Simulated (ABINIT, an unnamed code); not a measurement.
## SnH2 (Fm-3m): zone-centre phonons

It takes space group Fm-3m (No. 225, cubic). The conventional cell has a = 5.230 Å, b = 5.230 Å, c = 5.230 Å, α = 90.00°, β = 90.00°, γ = 90.00°. Sn has 8 H at 2.26 Å nearest. Nearest to H lie 4 Sn at 2.26 Å. Farther neighbours are not listed.

```xyz
3
Lattice="0.0000 2.6152 2.6152 2.6152 0.0000 2.6152 2.6152 2.6152 0.0000" Properties=species:S:1:pos:R:3 pbc="T T T"
Sn    0.0000    0.0000    0.0000
H     1.3076    1.3076    1.3076
H     3.9228    3.9228    3.9228
```

| Quantity | Value |
| --- | --- |
| method | DFT LDA, scalar-relativistic, plane waves, HGH norm-conserving pseudopotentials |
| program | ABINIT 10.8.3 |
| settings of one run | cutoff 35 Ha, 12×12×12 k-mesh, nonlocal form spherical harmonics, fermi-dirac occupations, smearing width 0.01 Ha, q point (0, 0, 0), tolvrs 1.00e-10 |
| cost | 3 runs, 1.7 min in all on 4 MPI ranks of Arm Neoverse V2, shared host (the runs of this entry) |
| notes | The structure was built from a prototype and need not be the compound’s stable phase. The program’s warnings: Pseudopotential file pspxc: 1, not equal TO input ixc: 7 
. These are harmonic frequencies: anharmonic shifts and widths and the lattice’s thermal expansion are left out. The HGH files keep few electrons and have no core correction, which is cheap but rough for Sn. In a metal the frequencies hang on the k mesh and the smearing, most of all near Kohn anomalies. A run on a mesh of wavevectors was begun and cut off at its time limit; it is not shown, and nothing is said of wavevectors that it left out. |
| space group after relaxation | Fm-3m |
| volume per atom | 11.9 Å³ |
| highest optical zone-centre mode (no LO-TO term) | 706.2 cm⁻¹ |
| lowest optical zone-centre mode | -333.4 cm⁻¹ |

At the LDA level the optical modes of SnH2 (Fm-3m) at the zone centre run from 333i to 706 cm⁻¹, so the structure is a saddle point, with 3 modes beyond 10i cm⁻¹ there. The base run prints -0.61 GPa, mostly the error of a finite basis; the relaxation, with a smoothed and higher cutoff, had brought the cell to rest.

[Host names and launcher messages were left out of these logs when they were recorded.]

[Logs are printed without paths, hosts, clocks, repeated set-up lines and the standing remarks that a program may print on its own settings, such as how far it seeks lower states.]

[Hosts, paths, dates, database ids (printed as entryN), source tags and the programs' standing remarks are cut or masked in the printed files.]
